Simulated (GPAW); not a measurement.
Records of electronic-structure calculations.

## Na/Rh(110): work function by functional and basis

The cell holds 6 atoms: 5 Rh and 1 Na. Cell: a = 3.800 Å, b = 2.687 Å, c = 23.620 Å, α = 90.0°, β = 90.0°, γ = 90.0°. Vacuum lies along c.

```
Rh Na
1.0
     3.80000    0.00000    0.00000
     0.00000    2.68701    0.00000
     0.00000    0.00000   23.61984
Rh Na
5 1
Cartesian
  0.0000 0.0000 8.0000
  1.9000 1.3435 9.3435
  0.0000 0.0000 10.6870
  1.9000 1.3435 12.1438
  0.0000 0.0000 13.3685
  1.9000 1.3435 15.2858
```

```
method                              : GPAW, PAW setups; slab in vacuum (and 2 further levels or steps)
program                             : GPAW 26.7.0
settings of one run                 : mode pw, cutoff 400 eV, PBE, k mesh (8, 12), fermi-dirac smearing, smearing width 0.1 eV, nbands 160, dipole on, probe 5.8 Å
cost                                : 10 runs, 3.3 h in all on 1 thread of Arm Neoverse V2, shared host (the runs of this entry)
notes                               : The in-plane lattice was kept as typed, which isn’t the functional’s own and leaves some strain; spin-orbit coupling and temperature are left out.
work function, upper and lower face : 2.645 and 4.715 eV
dipole along the normal             : 0.117 e Å
```

With plane waves and PBE the work function is 2.64 eV on the upper face and 4.72 eV on the lower. The two faces differ by 2.1 eV, the step that the slab's dipole makes (e p/(ε0 A) gives 2.1 eV), so the dipole layer is needed.

[Logs are printed without paths, hosts, clocks, repeated set-up lines and the standing remarks that a program may print on its own settings, such as how far it seeks lower states.]

[Hosts, paths, dates, database ids (printed as entryN), source tags and the programs' standing remarks are cut or masked in the printed files.]
